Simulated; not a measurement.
**The 1T-MnSe2 bilayer (AA) between two gates**

How do the bands of the 1T-MnSe2 bilayer (AA) follow a displacement field between two gates?

Main program and level: unnamed code; plane-wave DFT, LDA, built-in PAW, in the first sound run; inputs show where later runs differ.

## Step 1: The structure

The cell holds 6 atoms: 4 Se and 2 Mn. Cell: a = 3.490 Å, b = 3.490 Å, c = 48.621 Å, α = 90.0°, β = 90.0°, γ = 120.0°. Regions: layer 1: 1T-MnSe2, 3 atoms (2 Se and 1 Mn); layer 2: 1T-MnSe2, 3 atoms (2 Se and 1 Mn). Vacuum lies along c.

## Step 2: Relaxing the slab

The starting cell is a guess, so the in-plane lattice and the atoms are relaxed first, with the slab cut off from its images along the normal.

input.yaml

```yaml
crystal:
  lattice:
    - [3.49, 0.0, 0.0]
    - [-1.745, 3.0224286592, 0.0]
    - [0.0, 0.0, 48.6212693255]
  atoms:
    - { symbol: Se, position: [0.6666666667, 0.3333333333, 0.4092859005] }
    - { symbol: Mn, position: [0.0, 0.0, 0.438703424], spin: 4.0 }
    - { symbol: Se, position: [0.3333333333, 0.6666666667, 0.4681209474] }
    - { symbol: Se, position: [0.6666666667, 0.3333333333, 0.5318790526] }
    - { symbol: Mn, position: [0.0, 0.0, 0.561296576], spin: 4.0 }
    - { symbol: Se, position: [0.3333333333, 0.6666666667, 0.5907140995] }
  periodic: [true, true, false]
magnetization:
  spin_polarized: true
kpoints:
  mp_grid: { grid: [12, 12, 1] }
hamiltonian:
  xc: lda
scf:
  occupations: { method: fermi_dirac, width: 0.05 }
  convergence: { dr2_threshold: 1.0e-09 }
relax:
  f_tol: 0.004
  max_steps: 90
  cell: {}
output:
  write_potential: true
  write_density: true
  volumetric_format: npy
```

Started as:

```console
$ dft run input.yaml --threads 4 --pin off --max-ram 12288MiB --backend cpu --events-out ev --progress --plain --runs-dir out
```

Numbers of over 12 decimals in the logs are rounded to 6 here.

The log of the run:

```text
Warning: relax.cell: scf.convergence.dr2_threshold = 1e-9 eV is looser than the 1.69376608145e-10 eV advised for a relaxation that steers and ends on the stress (1e-10 eV for each atom of the cell: 6, times the square of relax.cell.stress_2d_tol = 0.05 N/m over 18.8 Å (the atoms' height at the walk's start and 5 Å past either face), 2.657e-2 GPa, over a crystal's default 0.05). What an SCF threshold leaves in a stress goes as its square root, and in the free energy as the threshold itself, and one threshold admits the most on a small cell: [figures from the program's tests cut] Set scf.convergence.dr2_threshold to 1.69376608145e-10 eV or tighter. [rest of the remark cut]
Engine: dft, aarch64-unknown-linux-gnu
Pseudopotentials: kind: paw
Pseudopotential: Se, paw, valence charge 16, recommended cutoff 420 eV (normal), Se.paw
Pseudopotential: Mn, paw, valence charge 15, recommended cutoff 420 eV (normal), Mn.paw
Functional definition: SPW92
  exchange = slater_x
  correlation = pw_c
Crystal: 6 atoms, lattice volume = 512.871 Å³
Basis set: ecut = 420 eV, 10009 PW (Γ)
Bands: 62, of which v1, the nominal top of the filled ones, is band 47 counted from 1 (46 counted from 0)
Symmetry: 12 space group operations
Space group: P-3m1 (ITA 164), of the structure as read, at distance tolerance 8.0e-5 Å
Magnetic group: BNS 164.85 (UNI 1315), of the structure as read, at distance tolerance 8.0e-5 Å
k-points: 19 of 144
Non-local potential: Se, projectors of the file, l = 0: 2, l = 1: 2, l = 2: 3, l = 3: 1
Non-local potential: Mn, projectors of the file, l = 0: 3, l = 1: 2, l = 2: 3, l = 3: 1
PAW form: soft (Blöchl's): semilocal exchange-correlation on the pseudo side does not see the compensation charge
PAW frozen core: Se, regenerated for the run's functional, and the local potential with it (the file was generated under x = pbe(κ = 0.804, μ = 0.219515), c = pbe(β = 0.066725))
PAW frozen core: Mn, regenerated for the run's functional, and the local potential with it (the file was generated under x = pbe(κ = 0.804, μ = 0.219515), c = pbe(β = 0.066725))
PAW one-centre angular grid: Se, 590 points (default); XC on 64 Gauss nodes
PAW one-centre angular grid: Mn, 590 points (default); XC on 64 Gauss nodes
Initial density: superposition of atomic densities (neutral atoms: chi_scale 0, normalization atom)
Starting moments: Σ|m| = 8 μB on 2 of 6 sites
Initial wavefunctions: pseudopotential atomic-orbital guess
Functional: x = slater, c = lda
iter 1 solved again at ethr=2.15e-3 eV; its pass at ethr=3.10e-3 eV (dr2=2.03e0 eV) is discarded
SCF iter   1: F=—  HF=-29217.301449 eV  |F-HF|=—  |Δ(HF+E_count)|=         —  Δρ=2.00e-2 (↑2.00e-2 ↓1.04e-2)  dr2=2.05e0  dr2_m=6.81e-1  M=6.055 μB ∫|m|=7.598 μB  β_m=0.30  ethr=2.15e-3  ⟨swp⟩=2.2  Hψ=17714  notcnv=0
Mixer restart at iter 1: flushing history
preconditioner: auto → LDOS  [metal: Δε(μ)=0.020 eV  Ē_g=9.793 eV  σ=0.050 eV  W_gap=0.10  n_scr=30 (ndim 8)  ℏωp=10.1 eV  f_vac=0.742  D(μ)=1.04/eV (n_scr^D=8)]
spin=Collinear: LDOS preconditioning applied to the charge; magnetization (m = ρ↑ − ρ↓) channel mixes plain (no charge-response kernel on spin).
SCF iter   2: F=—  HF=-29216.851964 eV  |F-HF|=—  |Δ(HF+E_count)|=   4.49e-1  Δρ=1.10e-2 (↑1.10e-2 ↓7.42e-3)  dr2=3.89e-1  dr2_m=3.03e-1  M=6.056 μB ∫|m|=7.529 μB  β_m=0.47  ethr=2.15e-3  ⟨swp⟩=3.7  Hψ=5207  notcnv=0  defer=76
SCF iter   3: F=—  HF=-29217.208233 eV  |F-HF|=—  |Δ(HF+E_count)|=   3.56e-1  Δρ=5.70e-3 (↑5.70e-3 ↓4.64e-3)  dr2=2.15e-2  dr2_m=1.20e-1  M=5.913 μB ∫|m|=7.188 μB  β_m=0.59  ethr=4.14e-4  ⟨swp⟩=4.2  Hψ=4115  notcnv=0  defer=155
SCF iter   4: F=—  HF=-29217.512164 eV  |F-HF|=—  |Δ(HF+E_count)|=         —  Δρ=6.91e-3 (↑6.35e-3 ↓6.91e-3)  dr2=1.22e-2  dr2_m=2.03e-1  M=5.535 μB ∫|m|=6.436 μB  β_m=0.59  ethr=2.28e-5  ⟨swp⟩=4.1  Hψ=5890  notcnv=0  defer=180
SCF iter   5: F=—  HF=-29217.513328 eV  |F-HF|=—  |Δ(HF+E_count)|=   1.16e-3  Δρ=3.64e-3 (↑3.64e-3 ↓2.94e-3)  dr2=3.94e-3  dr2_m=4.94e-2  M=5.504 μB ∫|m|=6.347 μB  β_m=0.79  ethr=1.30e-5  ⟨swp⟩=2.8  Hψ=4420  notcnv=0  defer=197
SCF iter   6: F=—  HF=-29217.513543 eV  |F-HF|=—  |Δ(HF+E_count)|=   2.15e-4  Δρ=8.43e-4 (↑4.86e-4 ↓8.43e-4)  dr2=3.38e-3  dr2_m=1.95e-3  M=5.452 μB ∫|m|=6.271 μB  β_m=0.74  ethr=4.19e-6  ⟨swp⟩=3.5  Hψ=5347  notcnv=0  defer=191
SCF iter   7: F=—  HF=-29217.513278 eV  |F-HF|=—  |Δ(HF+E_count)|=   2.65e-4  Δρ=2.92e-4 (↑2.49e-4 ↓2.92e-4)  dr2=8.53e-5  dr2_m=3.29e-4  M=5.451 μB ∫|m|=6.264 μB  β_m=0.77  ethr=3.60e-6  ⟨swp⟩=2.7  Hψ=3250  notcnv=0  defer=195
SCF iter   8: F=—  HF=-29217.513359 eV  |F-HF|=—  |Δ(HF+E_count)|=   8.04e-5  Δρ=2.28e-5 (↑2.28e-5 ↓1.48e-5)  dr2=7.22e-6  dr2_m=1.12e-6  M=5.448 μB ∫|m|=6.258 μB  β_m=0.79  ethr=9.08e-8  ⟨swp⟩=4.1  Hψ=4967  notcnv=0  defer=200
SCF iter   9: F=—  HF=-29217.513362 eV  |F-HF|=—  |Δ(HF+E_count)|=   3.36e-6  Δρ=4.52e-6 (↑4.52e-6 ↓3.93e-6)  dr2=3.22e-7  dr2_m=4.28e-8  M=5.448 μB ∫|m|=6.259 μB  β_m=0.73  ethr=7.68e-9  ⟨swp⟩=3.8  Hψ=4971  notcnv=0  defer=201
SCF iter  10: F=—  HF=-29217.513362 eV  |F-HF|=—  |Δ(HF+E_count)|=   9.70e-8  Δρ=3.09e-6 (↑1.80e-6 ↓3.09e-6)  dr2=3.11e-8  dr2_m=2.38e-8  M=5.448 μB ∫|m|=6.259 μB  β_m=0.82  ethr=3.42e-10  ⟨swp⟩=2.9  Hψ=4493  notcnv=0  defer=201
SCF iter  11: F=—  HF=-29217.513362 eV  |F-HF|=—  |Δ(HF+E_count)|=   8.97e-8  Δρ=7.76e-7 (↑6.89e-7 ↓7.76e-7)  dr2=1.66e-9  dr2_m=2.23e-9  M=5.448 μB ∫|m|=6.259 μB  β_m=0.90  ethr=3.30e-11  ⟨swp⟩=3.4  Hψ=5004  notcnv=0  defer=202
SCF iter  12: F=—  HF=-29217.513362 eV  |F-HF|=—  |Δ(HF+E_count)|=   1.12e-8  Δρ=1.58e-7 (↑1.58e-7 ↓1.08e-7)  dr2=3.29e-10  dr2_m=2.92e-11  M=5.448 μB ∫|m|=6.259 μB  β_m=0.78  ethr=1.76e-12  ⟨swp⟩=3.3  Hψ=4995  notcnv=0  defer=202
iter 13 did not close the SCF: its close was put off for the exchange–correlation potential of the local minority spin (scf_convergence_deferred on its scf_iter line)
SCF iter  13: F=-29217.513362 eV  HF=-29217.513362 eV  |F-HF|=4.15e-10  |Δ(HF+E_count)|=  9.46e-11  Δρ=5.47e-8 (↑2.46e-8 ↓5.47e-8)  dr2=3.61e-11  dr2_m=3.31e-12  M=5.448 μB ∫|m|=6.259 μB  β_m=0.78  ethr=1.00e-12  ⟨swp⟩=6.7  Hψ=14148  notcnv=0
SCF iter  14: F=-29217.513362 eV  HF=-29217.513362 eV  |F-HF|=5.46e-11  |Δ(HF+E_count)|=   1.02e-8  Δρ=2.00e-8 (↑1.01e-8 ↓2.00e-8)  dr2=5.88e-12  dr2_m=1.67e-13  M=5.448 μB ∫|m|=6.259 μB  ethr=1.00e-12  ⟨swp⟩=5.8  Hψ=10932  notcnv=0
SCF 1 converged in 14 iterations: F = -29217.513362 eV  dr2 = 5.88e-12
  greatest PAW one-centre occupation: 1.002 electrons in one spin orbital (limit 2), on the Mn atom at site 4 (counted from 0), in its partial waves of l = 1
[...]
relax step   7: F+E_penalty+E_count = -29217.84409827 eV  Δ(F+E_penalty+E_count) = -3.388e-5 eV  max|allowed force component| = 3.220e-4 eV/Å  Δτ_max = 0.0020 Å  P = -0.003 N/m  Ω = 462.519 Å³  energy of the carried Pulay correction = +2.746e-3 eV  fix = [c, alpha, beta]  reactions: c -0.000 N/m  (8 SCF iters, accepted)
Initial wavefunctions: pseudopotential atomic-orbital guess (no wavefunctions were taken with the density)
iter 1 solved again at ethr=3.51e-7 eV; its pass at ethr=3.10e-3 eV (dr2=3.30e-4 eV) is discarded
SCF iter   1: F=—  HF=-29217.841817 eV  |F-HF|=—  |Δ(HF+E_count)|=         —  Δρ=4.13e-5 (↑2.71e-5 ↓4.13e-5)  dr2=1.18e-5  dr2_m=9.27e-7  M=4.747 μB ∫|m|=5.304 μB  β_m=0.65  ethr=3.51e-7  ⟨swp⟩=6.2  Hψ=23714  notcnv=0
preconditioner: auto → LDOS  [metal: Δε(μ)=0.035 eV  Ē_g=9.643 eV  σ=0.050 eV  W_gap=0.17  n_scr=26 (ndim 8)  ℏωp=10.6 eV  f_vac=0.750  D(μ)=3.38/eV (n_scr^D=16)]
spin=Collinear: LDOS preconditioning applied to the charge; magnetization (m = ρ↑ − ρ↓) channel mixes plain (no charge-response kernel on spin).
SCF iter   2: F=—  HF=-29217.841724 eV  |F-HF|=—  |Δ(HF+E_count)|=   9.28e-5  Δρ=1.48e-5 (↑1.48e-5 ↓1.42e-5)  dr2=2.99e-6  dr2_m=7.40e-8  M=4.748 μB ∫|m|=5.305 μB  β_m=0.51  ethr=1.26e-8  ⟨swp⟩=2.3  Hψ=4156  notcnv=0
SCF iter   3: F=—  HF=-29217.841724 eV  |F-HF|=—  |Δ(HF+E_count)|=   1.49e-7  Δρ=6.99e-6 (↑6.99e-6 ↓4.22e-6)  dr2=2.26e-7  dr2_m=4.24e-8  M=4.748 μB ∫|m|=5.305 μB  β_m=0.58  ethr=3.18e-9  ⟨swp⟩=2.9  Hψ=4753  notcnv=0
SCF iter   4: F=—  HF=-29217.841725 eV  |F-HF|=—  |Δ(HF+E_count)|=   5.50e-7  Δρ=2.34e-6 (↑2.34e-6 ↓1.24e-6)  dr2=1.51e-8  dr2_m=8.95e-9  M=4.748 μB ∫|m|=5.305 μB  β_m=0.72  ethr=2.41e-10  ⟨swp⟩=1.8  Hψ=2865  notcnv=0
SCF iter   5: F=—  HF=-29217.841725 eV  |F-HF|=—  |Δ(HF+E_count)|=   1.71e-7  Δρ=1.06e-6 (↑1.06e-6 ↓3.05e-7)  dr2=9.73e-9  dr2_m=7.19e-10  M=4.748 μB ∫|m|=5.305 μB  β_m=0.55  ethr=1.61e-11  ⟨swp⟩=3.3  Hψ=4553  notcnv=0
SCF iter   6: F=—  HF=-29217.841725 eV  |F-HF|=—  |Δ(HF+E_count)|=   1.83e-9  Δρ=4.30e-7 (↑4.30e-7 ↓1.09e-7)  dr2=1.10e-9  dr2_m=1.82e-10  M=4.748 μB ∫|m|=5.305 μB  β_m=0.45  ethr=1.04e-11  ⟨swp⟩=1.9  Hψ=2819  notcnv=0
SCF iter   7: F=—  HF=-29217.841725 eV  |F-HF|=—  |Δ(HF+E_count)|=  4.18e-10  Δρ=2.20e-7 (↑2.20e-7 ↓8.56e-8)  dr2=1.23e-10  dr2_m=9.14e-11  M=4.748 μB ∫|m|=5.305 μB  β_m=0.41  ethr=1.17e-12  ⟨swp⟩=2.6  Hψ=3847  notcnv=0
SCF iter   8: F=-29217.841725 eV  HF=-29217.841725 eV  |F-HF|=5.31e-10  |Δ(HF+E_count)|=  4.84e-10  Δρ=1.63e-7 (↑1.00e-7 ↓1.63e-7)  dr2=4.03e-10  dr2_m=4.51e-12  M=4.748 μB ∫|m|=5.305 μB  ethr=1.00e-12  ⟨swp⟩=14.3  Hψ=16468  notcnv=0
SCF 8 converged in 8 iterations: F = -29217.841725 eV  dr2 = 4.03e-10
relax step   8: F+E_penalty+E_count = -29217.84172482 eV  Δ(F+E_penalty+E_count) = +2.373e-3 eV  max|allowed force component| = 3.346e-4 eV/Å  Δτ_max = 0.0000 Å  P = -0.012 N/m  Ω = 462.519 Å³  fix = [c, alpha, beta]  reactions: c -0.000 N/m  stress off target by 1.24e-2 N/m on what of the cell is left free  SCF on the basis re-selected at this cell (its energy is not comparable with the rows above)  (8 SCF iters)
basis re-selected at this cell: Δ(F+E_penalty+E_count) = +2.373e-3 eV, ΔP = -0.010 N/m vs the last step (what re-selecting the basis moved, of the pressure what is left beyond the Pulay correction that the steps carried, after the strain that the cell walked since its last selection, with what the two solves' SCF thresholds leave and, on support functions, any second-order correction that the steps lacked; it is no m [...]
WARN: The output density's exchange-correlation potential varies sharply where the density is thin. Do not read a vacuum level from v_tot or v_xc, or from such a field of the output density. On a cell that repeats whose density bears no net charge and no dipole along the vacuum's axis use v_es (v_loc + v_h of the components); under efield.dipole_correction with no amplitude use v_es + v_field, which holds any externa [...]
an SCF from antiferromagnetic starting moments (0.00, -4.00, 0.00, 0.00, 4.00, 0.00 Bohr magnetons, atom by atom) was not made, so that it is not known whether that order lies lower: the deck asks for what bars it, or types moments that do (magnetization.spin_polarized, in the input reference, names some of the keys), or the run goes by scf.lower_state_search: light, the default, which as a rule tries one only behind [...]
SCF converged after 8 iterations
Magnetization: 4.7478 μB (49.3739 up, 44.6261 down)
Absolute magnetization: 5.2938 μB (∫|ρ↑−ρ↓|, with the PAW one-centre terms)
Spin contamination: 0.2261 ħ² per cell (⟨S²⟩ above its minimum at these occupations)
Per-site moments (μB) at R_I (Å): [(-0.045701, 0.993603), (2.323282, 0.983441), (-0.041600, 0.983441), (-0.041600, 0.983441), (2.323282, 0.983441), (-0.045701, 0.993603)]
Free energy (F): -29217.841725 eV
Harris-Foulkes:  -29217.841725 eV  (|F-HF|=5.31e-10)
Internal energy: -29217.814128 eV  (E = F + TS)
E sigma→0 (E₀):  -29217.827926 eV
Entropy (-TS):   -0.027597 eV (-4.600 meV/atom)
Fermi energy:    -5.363377 eV
--- Per-component energies (eV) ---
  E_band       = -3510.231466
  E_kinetic    = 1093.309474
  E_local      = -735915.869031  (includes V_loc(G=0)·N_el)
  E_nonlocal   = -1861.593480
  E_hartree    = 366804.238151
  E_xc         = -643.608531
  E_vxc        = -688.996016  (∫ρ·V_xc dr)
  E_paw        = -9794.044877  (= ΣΔE_a)
  E_vpaw       = 254.447275  (= ΣTr[D̂ρ^β])
  E_aug_tail   = -0.002334  (compensation charges beyond the density's cutoff)
  E_ewald      = 351090.119145
  E_core_change = 9.637355  (= ΣΔE_core)
  E_smearing   = -0.027597  (= −TS)
  E_closure    = 0.000000  (closes the sum)
  Σ components = -29217.841725   (vs F -29217.841725, Δ=0.00e0)
--- Forces (eV/Å), atoms counted from 1 ---
  atom   1  Se     0.00000000     0.00000000    -0.00019386
  atom   2  Mn    -0.00000000    -0.00000000    -0.00033462
  atom   3  Se     0.00000000    -0.00000000     0.00012462
  atom   4  Se    -0.00000000     0.00000000    -0.00012462
  atom   5  Mn     0.00000000     0.00000000     0.00033462
  atom   6  Se     0.00000000    -0.00000000     0.00019386
  max |Σ_I F_I| component: 1.73e-18 eV/Å
--- 2D stress c σ (N/m, compression-positive) ---
       -0.012407       0.000000      -0.000000
       -0.000000      -0.012407      -0.000000
       -0.000000      -0.000000      -0.000000
  P = ½ c Tr σ = -0.0124 N/m
--- Band table (eV; the first three rows and the last of 38) ---
  k-point 0 ↑: bands = [... 43 lower, -7.0258, -6.9963, -5.6089, -4.7001, -4.7001, -4.5463, -4.5463, -2.8448, ... 11 higher]
  k-point 1 ↑: bands = [... 43 lower, -7.0096, -7.0079, -5.8240, -5.0319, -4.8103, -4.7753, -4.5985, -3.3929, ... 11 higher]
  k-point 2 ↑: bands = [... 43 lower, -7.1113, -6.9499, -6.1596, -5.7613, -5.2217, -5.0240, -4.8122, -4.2183, ... 11 higher]
  k-point 18 ↓: bands = [... 43 lower, -7.8406, -4.7569, -4.7522, -4.4989, -4.4989, -4.2973, -4.2973, -3.4300, ... 11 higher]
  the weakly bound empty levels are not read free of the cell's end (no_gap_told)
--- Relaxed structure (7 steps of the walk, 7 accepted, 1 SCFs on fresh bases) ---
  F+E_penalty+E_count = -29217.84172482 eV   max|allowed force component| = 3.346e-4 eV/Å   (the final SCF, on the basis selected at the relaxed cell)
  cell:  # Å, volume = 462.5187 Å³
    - [3.314257, 0, 0]
    - [-1.657128, 2.870231, 0]
    - [0, 0, 48.6212693255]
  atoms:
    - { symbol: Se, position: [0.666667, 0.333333, 0.412216] }
    - { symbol: Mn, position: [5.57322225789331e-18, 0, 0.442307] }
    - { symbol: Se, position: [0.333333, 0.666667, 0.471556] }
    - { symbol: Se, position: [0.666667, 0.333333, 0.528444] }
    - { symbol: Mn, position: [-5.573222257893354e-18, 0, 0.557693] }
    - { symbol: Se, position: [0.333333, 0.666667, 0.587784] }
```

Elapsed: 3.1 min, on 4 threads of Arm Neoverse V1, shared host; peak memory 1.5 GiB.

The steps of the relaxation:

| step | energy less that of the first step (eV) | largest force component (eV/Å) | volume (Å³) |
| --- | --- | --- | --- |
| 1 | 0.0000 | 0.6059 | 512.87 |
| 2 | -0.2862 | 0.1956 | 483.53 |
| 3 | -0.3081 | 0.1824 | 457.27 |
| 4 | -0.3281 | 0.1583 | 462.02 |
| 5 | -0.3302 | 0.0132 | 464.55 |
| 6 | -0.3307 | 0.0124 | 462.74 |
| 7 | -0.3307 | 0.0003 | 462.52 |
| 8* | -0.3284 | 0.0003 | 462.52 |

Relaxation steps marked * repeat the geometry before them on a plane-wave basis chosen anew for their cell, so energy and pressure can jump there.

Forces are held to the 12 operations that the run works with; a distortion that breaks them can't arise in this run.

| cell as run | before | after | change |
| --- | --- | --- | --- |
| a (Å) | 3.490 | 3.314 | -5.0 % |
| b (Å) | 3.490 | 3.314 | -5.0 % |

The atoms that moved most (Å, along periodic axes as changes of fractional coordinates times the final cell, across vacuum about the mean position):

| atom | dx | dy | dz | length |
| --- | --- | --- | --- | --- |
| Mn2 | 0.000 | 0.000 | 0.175 | 0.175 |
| Mn5 | 0.000 | 0.000 | -0.175 | 0.175 |
| Se3 | 0.000 | 0.000 | 0.167 | 0.167 |
| Se4 | 0.000 | 0.000 | -0.167 | 0.167 |
| Se1 | 0.000 | 0.000 | 0.142 | 0.142 |
| Se6 | 0.000 | 0.000 | -0.142 | 0.142 |

Final coordinates:

```xyz
6
Lattice="3.3143 0.0000 0.0000 -1.6571 2.8702 0.0000 0.0000 0.0000 48.6213" Properties=species:S:1:pos:R:3
Se    1.6571    0.9567   20.0424
Mn    0.0000    0.0000   21.5055
Se    0.0000    1.9135   22.9277
Se    1.6571    0.9567   25.6936
Mn    0.0000    0.0000   27.1158
Se    0.0000    1.9135   28.5788
```

This step gave:

```
energy at zero smearing : -29217.8279 eV
total moment            : 4.748 μB
site moments            : -0.04570, 2.323, -0.04160, -0.04160, 2.323, -0.04570 μB
```

Site moment by atom:

| atom | site moment (μB) |
| --- | --- |
| Se1 | -0.05 |
| Mn2 | 2.32 |
| Se3 | -0.04 |
| Se4 | -0.04 |
| Mn5 | 2.32 |
| Se6 | -0.05 |

The lattice constant a goes from 3.490 to 3.314 Å.

[end of part 1 of 3]

[Logs are printed without paths, hosts, clocks, repeated set-up lines and the standing remarks that a program may print on its own settings, such as how far it seeks lower states.]

[Hosts, paths, dates, database ids (printed as entryN), source tags and the programs' standing remarks are cut or masked in the printed files.]

[Maps of the electrostatic potential energy from the program leave out the sawtooth potential of an applied field or a dipole correction, so their vacuum need not be flat; planar profiles and work functions include it.]
